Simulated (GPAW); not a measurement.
# Cutoff, mesh and smearing for S/Ti(0001)

Aim: the settings at which the work function of S/Ti(0001) stops moving.

Calculated with GPAW 26.7.0; GPAW, PAW setups; slab in vacuum.

### 1. The structure

The cell holds 5 atoms: 4 Ti and 1 S. Its edges and angles: a = 2.950 Å, b = 2.950 Å, c = 25.227 Å, α = 90.0°, β = 90.0°, γ = 60.0°. Vacuum lies along c.

### 2. Relaxation

Forces are removed first; all later runs use this geometry. The lowest 2 atoms are held at bulk positions and keep their forces.

File run.py:

```python
import json
import numpy as np
from ase import Atoms
from ase.constraints import FixAtoms
from ase.optimize import BFGS
from gpaw import GPAW, PW

slab = Atoms(
    ['Ti', 'Ti', 'Ti', 'Ti', 'S'],
    positions=[
        [2.95000, 1.70318, 8.00000],
        [0.00000, 0.00000, 10.34230],
        [2.95000, 1.70318, 12.68460],
        [0.00000, 0.00000, 15.02690],
        [2.95000, 1.70318, 17.22723]],
    cell=[[2.95, 0.0, 0.0], [1.475, 2.55477, 0.0], [0.0, 0.0, 25.22723]],
    pbc=[True, True, False])

slab.calc = GPAW(mode=PW(400), xc='PBE', kpts={'size': (12, 12, 1), 'gamma': True},
                 occupations={'name': 'fermi-dirac', 'width': 0.1}, nbands='140%',
                 convergence={'density': 0.0001}, maxiter=200,
                 poissonsolver={'dipolelayer': 'xy'},
                 symmetry={'tolerance': 1e-3}, txt='slab.txt')
result = {}
slab.set_constraint(FixAtoms([0, 1]))
path = []
opt = BFGS(slab, maxstep=0.2)
opt.attach(lambda: path.append((slab.get_potential_energy(), slab.positions.tolist(), slab.get_forces().tolist())))
result['relaxed'] = bool(opt.run(fmax=0.05, steps=30))
result['path'] = path
energy = slab.get_potential_energy()
fermi = slab.calc.get_fermi_level()
v = slab.calc.get_electrostatic_potential().mean((0, 1)) - fermi
n = slab.calc.get_pseudo_density().mean((0, 1))
L = slab.cell[2, 2]
z = np.arange(len(v)) * L / len(v)
low, high = slab.positions[:, 2].min(), slab.positions[:, 2].max()
below, above = np.interp([low - 5.8, high + 5.8], z, v)
slopes = [np.interp(x, z, np.gradient(v, z)) for x in (low - 5.8, high + 5.8)]
eps = np.array([[slab.calc.get_eigenvalues(k, s) for k in range(len(slab.calc.get_ibz_k_points()))]
                for s in range(slab.calc.get_number_of_spins())]) - fermi
top, bottom = eps[eps < 0].max(), eps[eps > 0].min()
dipole = slab.get_dipole_moment()[2]
print(f'energy {energy:.4f} eV, Fermi level {fermi:.4f} eV, dipole {dipole:.5f} e A')
print(f'potential 5.8 A off the faces, from the Fermi level: lower {below:.4f} eV, upper {above:.4f} eV')
print(f'slope of the potential there: lower {slopes[0]:.5f}, upper {slopes[1]:.5f} eV/A')
print(f'nearest levels on the mesh: {top:.4f} and {bottom:.4f} eV')
print('magnetic moment', round(slab.get_magnetic_moment(), 3))
result.update(energy=energy, fermi=fermi, dipole=dipole, below=below, above=above, slopes=slopes, edges=[top, bottom],
              z=z.tolist(), v=v.tolist(), n=n.tolist(), positions=slab.positions.tolist(),
              forces=slab.get_forces(apply_constraint=False).tolist(), moments=slab.get_magnetic_moments().tolist())
json.dump(result, open('result.json', 'w'))
```

The run is started by

```bash
OMP_NUM_THREADS=1 OPENBLAS_NUM_THREADS=1 python run.py
```

The log of the run:

```text
Step          Energy          fmax
BFGS:    0      -29.966780        2.131629
BFGS:    1      -30.078097        2.070194
BFGS:    2      -30.584181        0.837982
BFGS:    3      -30.642532        0.400961
BFGS:    4      -30.645023        0.241323
BFGS:    5      -30.648652        0.233274
BFGS:    6      -30.662069        0.362478
BFGS:    7      -30.668076        0.100806
BFGS:    8      -30.668642        0.128328
BFGS:    9      -30.670080        0.180797
BFGS:   10      -30.672260        0.210592
BFGS:   11      -30.679011        0.235789
BFGS:   12      -30.685360        0.157619
BFGS:   13      -30.688665        0.071589
BFGS:   14      -30.689135        0.010282
energy -30.5646 eV, Fermi level 0.8965 eV, dipole -0.05929 e A
potential 5.8 A off the faces, from the Fermi level: lower 4.4335 eV, upper 5.8578 eV
slope of the potential there: lower -0.00027, upper 0.00006 eV/A
nearest levels on the mesh: -0.0064 and 0.0250 eV
magnetic moment 0.0
```

The job ended after 23 min (1 thread of Intel Xeon Platinum 8488C (Sapphire Rapids), shared host; peak memory 0.22 GiB).

The steps of the relaxation:

```csv
step,energy less that of the first step (eV),largest force (eV/Å)
1,0.0000,2.1316
2,-0.1116,2.0702
3,-0.6111,0.8380
4,-0.6718,0.4010
5,-0.6724,0.2413
6,-0.6762,0.2333
7,-0.6922,0.3625
8,-0.6974,0.1008
9,-0.6980,0.1283
10,-0.6995,0.1808
11,-0.7017,0.2106
12,-0.7087,0.2358
13,-0.7152,0.1576
14,-0.7189,0.0716
15,-0.7196,0.0103
```

The atoms that moved most (Å):

```csv
atom,dx,dy,dz,length
S5,0.000,0.000,-0.546,0.546
Ti4,0.000,0.000,0.027,0.027
Ti3,0.000,0.000,0.006,0.006
```

Final coordinates:

```cif
data_structure
_symmetry_space_group_name_H-M 'P 1'
_symmetry_Int_Tables_number 1
_cell_length_a 2.9500
_cell_length_b 2.9500
_cell_length_c 25.2272
_cell_angle_alpha 90.000
_cell_angle_beta 90.000
_cell_angle_gamma 60.000
_cell_volume 190.13
loop_
_atom_site_label
_atom_site_type_symbol
_atom_site_fract_x
_atom_site_fract_y
_atom_site_fract_z
_atom_site_occupancy
Ti1 Ti 0.66667 0.66667 0.31712 1
Ti2 Ti 0.00000 0.00000 0.40997 1
Ti3 Ti 0.66667 0.66667 0.50306 1
Ti4 Ti 0.00000 0.00000 0.59674 1
S5 S 0.66667 0.66667 0.66122 1
```

Numbers from this step:

- dipole along the normal: -0.05929 e·Å
- levels nearest the Fermi level on the mesh: -0.006432, 0.02497 eV from the Fermi level
- upper work function: 5.858 eV
- lower work function: 4.433 eV

The electrostatic potential energy of an electron (without an applied field's), less the Fermi level, planar mean oscillates, so the rows of the table below give means over windows of 2.31 Å about each position, cut where the curve ends. Its maxima inside the range that stand out by 2 % of the span (Å: eV): 9.1: -0.183, 11.6: -0.406, 13.9: -0.0729, 15.9: -4.57. Its minima: 8.0: -19.7, 10.3: -19.4, 12.7: -19.3, 15.0: -19.5, 16.7: -21.8.

Electrostatic potential energy of an electron (without an applied field's), less the Fermi level, planar mean against z; means over each step:

```csv
z (Å),"electrostatic potential energy of an electron (without an applied field's), less the Fermi level, planar mean (eV)"
1.16,4.49
3.46,4.43
5.77,3.49
8.08,-8.55
10.39,-8.41
12.70,-8.32
15.01,-9.08
17.32,-4.87
19.63,5.83
21.94,5.86
24.25,5.82
```

Table of pseudo valence density, planar mean by z:

z (Å), pseudo valence density, planar mean (e/Å³) and a bar:
```
      3.5       0.00 
      4.0       0.00 
      4.5       0.00 
      5.0       0.00 
      5.5       0.01 
      6.0       0.02 
      6.5       0.04 #
      7.0       0.12 ##
      7.5       0.62 ############
      8.0       1.61 ##############################
      8.5       0.65 ############
      9.0       0.21 ####
      9.5       0.26 #####
     10.0       0.99 ##################
     10.5       1.43 ###########################
     11.0       0.40 #######
     11.5       0.19 ####
     12.0       0.35 #######
     12.5       1.33 #########################
     13.0       1.06 ####################
     13.5       0.27 #####
     14.0       0.19 ####
     14.5       0.53 ##########
     15.0       1.52 ############################
     15.5       0.81 ###############
     16.0       0.48 #########
     16.5       0.51 #########
     17.0       0.47 #########
     17.5       0.22 ####
     18.0       0.05 #
     18.5       0.01 
     19.0       0.00 
     19.5       0.00 
     20.0       0.00
```

The relaxation lowered the energy of the cell by 0.720 eV (energies extrapolated to zero smearing; the optimiser's log prints free energies). The largest force left on a free atom is 0.010 eV/Å.

### 3. The slab's potential

The work function is the vacuum plateau of the electrostatic potential less the Fermi level; a dipole layer lets the two faces have plateaus of their own.

run.py, as its differences from that of step 2:

```diff
@@ -3,4 +3,2 @@
 from ase import Atoms
-from ase.constraints import FixAtoms
-from ase.optimize import BFGS
 from gpaw import GPAW, PW
@@ -12,5 +10,5 @@
         [0.00000, 0.00000, 10.34230],
-        [2.95000, 1.70318, 12.68460],
-        [0.00000, 0.00000, 15.02690],
-        [2.95000, 1.70318, 17.22723]],
+        [2.95000, 1.70318, 12.69087],
+        [-0.00000, 0.00000, 15.05417],
+        [2.95000, 1.70318, 16.68079]],
     cell=[[2.95, 0.0, 0.0], [1.475, 2.55477, 0.0], [0.0, 0.0, 25.22723]],
@@ -20,3 +18,3 @@
                  occupations={'name': 'fermi-dirac', 'width': 0.1}, nbands='140%',
-                 convergence={'density': 0.0001}, maxiter=200,
+                 convergence={'density': 1e-05}, maxiter=200,
                  poissonsolver={'dipolelayer': 'xy'},
@@ -24,8 +22,2 @@
 result = {}
-slab.set_constraint(FixAtoms([0, 1]))
-path = []
-opt = BFGS(slab, maxstep=0.2)
-opt.attach(lambda: path.append((slab.get_potential_energy(), slab.positions.tolist(), slab.get_forces().tolist())))
-result['relaxed'] = bool(opt.run(fmax=0.05, steps=30))
-result['path'] = path
 energy = slab.get_potential_energy()
```

The log of the run:

```text
energy -30.5646 eV, Fermi level 0.8963 eV, dipole -0.05930 e A
potential 5.8 A off the faces, from the Fermi level: lower 4.4337 eV, upper 5.8581 eV
slope of the potential there: lower -0.00027, upper 0.00005 eV/A
nearest levels on the mesh: -0.0064 and 0.0250 eV
magnetic moment 0.0
```

Elapsed: 98 s, on 1 thread; peak memory 0.22 GiB.

This step gave:

| Property | Result |
| --- | --- |
| dipole along the normal | -0.05930 e·Å |
| levels nearest the Fermi level on the mesh | -0.006426, 0.02501 eV from the Fermi level |
| lower work function | 4.434 eV |

The electrostatic potential energy of an electron (without an applied field's), less the Fermi level, planar mean oscillates, so the rows of the table below give means over windows of 2.31 Å about each position, cut where the curve ends. Its maxima inside the range that stand out by 2 % of the span (Å: eV): 9.1: -0.183, 11.6: -0.406, 13.9: -0.0728, 15.9: -4.57. Its minima: 8.0: -19.7, 10.3: -19.4, 12.7: -19.3, 15.0: -19.5, 16.7: -21.8.

Electrostatic potential energy of an electron (without an applied field's), less the Fermi level, planar mean against z; means over each step:

```csv
z (Å),"electrostatic potential energy of an electron (without an applied field's), less the Fermi level, planar mean (eV)"
1.16,4.49
3.46,4.43
5.77,3.49
8.08,-8.55
10.39,-8.41
12.70,-8.32
15.01,-9.08
17.32,-4.87
19.63,5.83
21.94,5.86
24.25,5.82
```

The pseudo valence density, planar mean oscillates, so the rows of the table below give means over windows of 2.31 Å about each position, cut where the curve ends. Its maxima inside the range that stand out by 2 % of the span (Å: e/Å³): 8.0: 1.62, 10.3: 1.61, 12.6: 1.58, 15.1: 1.56, 16.4: 0.550. Its minima: 9.2: 0.193, 11.6: 0.187, 13.9: 0.185, 16.0: 0.469.

Pseudo valence density, planar mean against z; means over each step:

```csv
z (Å),"pseudo valence density, planar mean (e/Å³)"
1.16,0
3.46,1.7e-4
5.77,0.0214
8.08,0.673
10.39,0.686
12.70,0.686
15.01,0.745
17.32,0.288
19.63,0.00152
21.94,0
```

Force by atom:

```csv
atom,x (eV/Å),y (eV/Å),z (eV/Å),size
Ti1,0.000,0.000,0.563,0.563
Ti2,0.000,0.000,-0.567,0.567
Ti3,0.000,0.000,-0.003,0.003
Ti4,0.000,0.000,0.010,0.010
S5,0.000,0.000,-0.002,0.002
```

The potential is flat to 2.7e-4 eV/Å where it is read, so the vacuum is wide enough.

### 4. Cutoff 200

The cutoff limits how sharply the smooth valence waves can vary, which tells mostly near the atoms.

run.py, as its differences from that of step 3:

```diff
@@ -16,3 +16,3 @@
 
-slab.calc = GPAW(mode=PW(400), xc='PBE', kpts={'size': (12, 12, 1), 'gamma': True},
+slab.calc = GPAW(mode=PW(200), xc='PBE', kpts={'size': (12, 12, 1), 'gamma': True},
                  occupations={'name': 'fermi-dirac', 'width': 0.1}, nbands='140%',
```

The log of the run:

```text
energy -27.6572 eV, Fermi level 0.9110 eV, dipole -0.05824 e A
potential 5.8 A off the faces, from the Fermi level: lower 4.4742 eV, upper 5.8875 eV
slope of the potential there: lower -0.00055, upper 0.00331 eV/A
nearest levels on the mesh: -0.0509 and 0.0150 eV
magnetic moment 0.0
```

Elapsed: 44 s, on 1 thread; peak memory 0.15 GiB.

The run finished. A setting was moved off its sound value on purpose, so it serves as a test and not as the result.

The fault put into the input: a cutoff under that of the base run: the energy of the cell lies 2.9 eV from the base value (ecut = 200).

Side by side:

```csv
quantity,this run,sound run,difference
dipole along the normal (e·Å),-0.058239,-0.059304,0.00107
upper work function (eV),5.8875,5.8581,0.0293
lower work function (eV),4.4742,4.4337,0.0405
```

One result that differs is the lower work function, 4.47 eV against 4.43 eV.

### 5. Cutoff 300

The cutoff limits how sharply the smooth valence waves can vary, which tells mostly near the atoms.

run.py, as its differences from that of step 4:

```diff
@@ -16,3 +16,3 @@
 
-slab.calc = GPAW(mode=PW(200), xc='PBE', kpts={'size': (12, 12, 1), 'gamma': True},
+slab.calc = GPAW(mode=PW(300), xc='PBE', kpts={'size': (12, 12, 1), 'gamma': True},
                  occupations={'name': 'fermi-dirac', 'width': 0.1}, nbands='140%',
```

The log of the run:

```text
energy -29.6947 eV, Fermi level 0.8998 eV, dipole -0.05913 e A
potential 5.8 A off the faces, from the Fermi level: lower 4.4398 eV, upper 5.8580 eV
slope of the potential there: lower -0.00054, upper -0.00008 eV/A
nearest levels on the mesh: -0.0057 and 0.0262 eV
magnetic moment 0.0
```

Run time: 62 s. Hardware: 1 thread; peak memory 0.18 GiB.

The run finished. A setting was moved off its sound value on purpose, so it serves as a test and not as the result.

The fault put into the input: a cutoff under that of the base run: the energy of the cell lies 0.87 eV from the base value (ecut = 300).

Side by side:

```csv
quantity,this run,sound run,difference
dipole along the normal (e·Å),-0.059132,-0.059304,1.7e-4
upper work function (eV),5.8580,5.8581,-1.4e-4
lower work function (eV),4.4398,4.4337,0.00611
```

### 6. Cutoff 700: ecut = 700

The cutoff limits how sharply the smooth valence waves can vary, which tells mostly near the atoms.

run.py, as its differences from that of step 5:

```diff
@@ -16,3 +16,3 @@
 
-slab.calc = GPAW(mode=PW(300), xc='PBE', kpts={'size': (12, 12, 1), 'gamma': True},
+slab.calc = GPAW(mode=PW(700), xc='PBE', kpts={'size': (12, 12, 1), 'gamma': True},
                  occupations={'name': 'fermi-dirac', 'width': 0.1}, nbands='140%',
```

The log of the run:

```text
energy -30.9025 eV, Fermi level 0.8946 eV, dipole -0.05935 e A
potential 5.8 A off the faces, from the Fermi level: lower 4.4312 eV, upper 5.8567 eV
slope of the potential there: lower -0.00014, upper -0.00010 eV/A
nearest levels on the mesh: -0.0061 and 0.0252 eV
magnetic moment 0.0
```

It took 3.4 min on 1 thread; peak memory 0.37 GiB.

Numbers from this step:

- dipole along the normal: -0.05935 e·Å
- levels nearest the Fermi level on the mesh: -0.006128, 0.02523 eV from the Fermi level
- upper work function: 5.857 eV
- lower work function: 4.431 eV

The electrostatic potential energy of an electron (without an applied field's), less the Fermi level, planar mean oscillates, so the rows of the table below give means over windows of 2.37 Å about each position, cut where the curve ends. Its maxima inside the range that stand out by 2 % of the span (Å: eV): 9.1: -0.178, 11.5: -0.369, 13.9: -0.0675, 15.9: -4.52. Its minima: 8.0: -19.6, 10.3: -19.5, 12.7: -19.3, 15.1: -19.5, 16.7: -21.8.

The electrostatic potential energy of an electron (without an applied field's), less the Fermi level, planar mean by z; means over each step:

z (Å), electrostatic potential energy of an electron (without an applied field's), less the Fermi level, planar mean (eV) and a bar from the least value:
```
     1.19        4.5 ############################
     3.56        4.4 ###########################
     5.93        3.1 #########################
     8.29       -8.3 #####
    10.67       -8.2 #####
    13.04       -8.1 ######
    15.41      -11.2 
    17.77       -1.1 ##################
    20.14        5.9 ##############################
    22.52        5.9 ##############################
    24.89        5.8 ##############################
```

The pseudo valence density, planar mean oscillates, so the rows of the table below give means over windows of 2.37 Å about each position, cut where the curve ends. Its maxima inside the range that stand out by 2 % of the span (Å: e/Å³): 8.0: 1.61, 10.4: 1.59, 12.6: 1.58, 15.0: 1.57, 16.4: 0.549, 17.0: 0.474. Its minima: 9.1: 0.191, 11.5: 0.187, 13.9: 0.185, 15.9: 0.461, 16.7: 0.441.

Pseudo valence density, planar mean against z; means over each step:

```csv
z (Å),"pseudo valence density, planar mean (e/Å³)"
1.19,0
3.56,2.1e-4
5.93,0.0302
8.29,0.669
10.67,0.674
13.04,0.673
15.41,0.788
17.77,0.189
20.14,3.2e-4
22.52,0
```

Force by atom:

```csv
atom,x (eV/Å),y (eV/Å),z (eV/Å),size
Ti1,0.000,0.000,0.553,0.553
Ti2,0.000,0.000,-0.564,0.564
Ti3,0.000,0.000,-0.002,0.002
Ti4,0.000,0.000,0.019,0.019
S5,0.000,0.000,-0.005,0.005
```

The upper face's work function is 5.857 eV, against 5.858 eV in the first plane-wave PBE run at this geometry.

### 7. K mesh 4×4

The mesh in the plane samples the bands: a metal's Fermi level needs it dense, and band edges must lie on it.

run.py, as its differences from that of step 6:

```diff
@@ -16,3 +16,3 @@
 
-slab.calc = GPAW(mode=PW(700), xc='PBE', kpts={'size': (12, 12, 1), 'gamma': True},
+slab.calc = GPAW(mode=PW(400), xc='PBE', kpts={'size': (4, 4, 1), 'gamma': True},
                  occupations={'name': 'fermi-dirac', 'width': 0.1}, nbands='140%',
```

The log of the run:

```text
energy -30.5698 eV, Fermi level 0.9322 eV, dipole -0.05760 e A
potential 5.8 A off the faces, from the Fermi level: lower 4.3734 eV, upper 5.7569 eV
slope of the potential there: lower -0.00024, upper 0.00005 eV/A
nearest levels on the mesh: -0.0176 and 0.2038 eV
magnetic moment 0.0
```

It took 41 s on 1 thread; peak memory 0.18 GiB.

The run finished with changed settings (kpts = [4, 4]); it serves as a test.

Side by side:

```csv
quantity,this run,sound run,difference
dipole along the normal (e·Å),-0.057601,-0.059304,0.00170
upper work function (eV),5.7569,5.8581,-0.101
lower work function (eV),4.3734,4.4337,-0.0603
```

One result that differs is the upper work function, 5.76 eV against 5.86 eV.

### 8. K mesh 7×7

The mesh in the plane samples the bands: a metal's Fermi level needs it dense, and band edges must lie on it.

run.py, as its differences from that of step 7:

```diff
@@ -16,3 +16,3 @@
 
-slab.calc = GPAW(mode=PW(400), xc='PBE', kpts={'size': (4, 4, 1), 'gamma': True},
+slab.calc = GPAW(mode=PW(400), xc='PBE', kpts={'size': (7, 7, 1), 'gamma': True},
                  occupations={'name': 'fermi-dirac', 'width': 0.1}, nbands='140%',
```

The log of the run:

```text
energy -30.5487 eV, Fermi level 0.8897 eV, dipole -0.05912 e A
potential 5.8 A off the faces, from the Fermi level: lower 4.4411 eV, upper 5.8612 eV
slope of the potential there: lower -0.00026, upper 0.00005 eV/A
nearest levels on the mesh: -0.0426 and 0.0155 eV
magnetic moment 0.0
```

Wall time 63 s (1 thread); peak memory 0.18 GiB.

The run finished with changed settings (kpts = [7, 7]); it serves as a test.

The two runs compared:

```csv
quantity,this run,sound run,difference
dipole along the normal (e·Å),-0.059125,-0.059304,1.8e-4
upper work function (eV),5.8612,5.8581,0.00307
lower work function (eV),4.4411,4.4337,0.00738
```

(Continued in part 2 of 2.)

[Logs are printed without paths, hosts, clocks, repeated set-up lines and the standing remarks that a program may print on its own settings, such as how far it seeks lower states.]

[Hosts, paths, dates, database ids (printed as entryN), source tags and the programs' standing remarks are cut or masked in the printed files.]
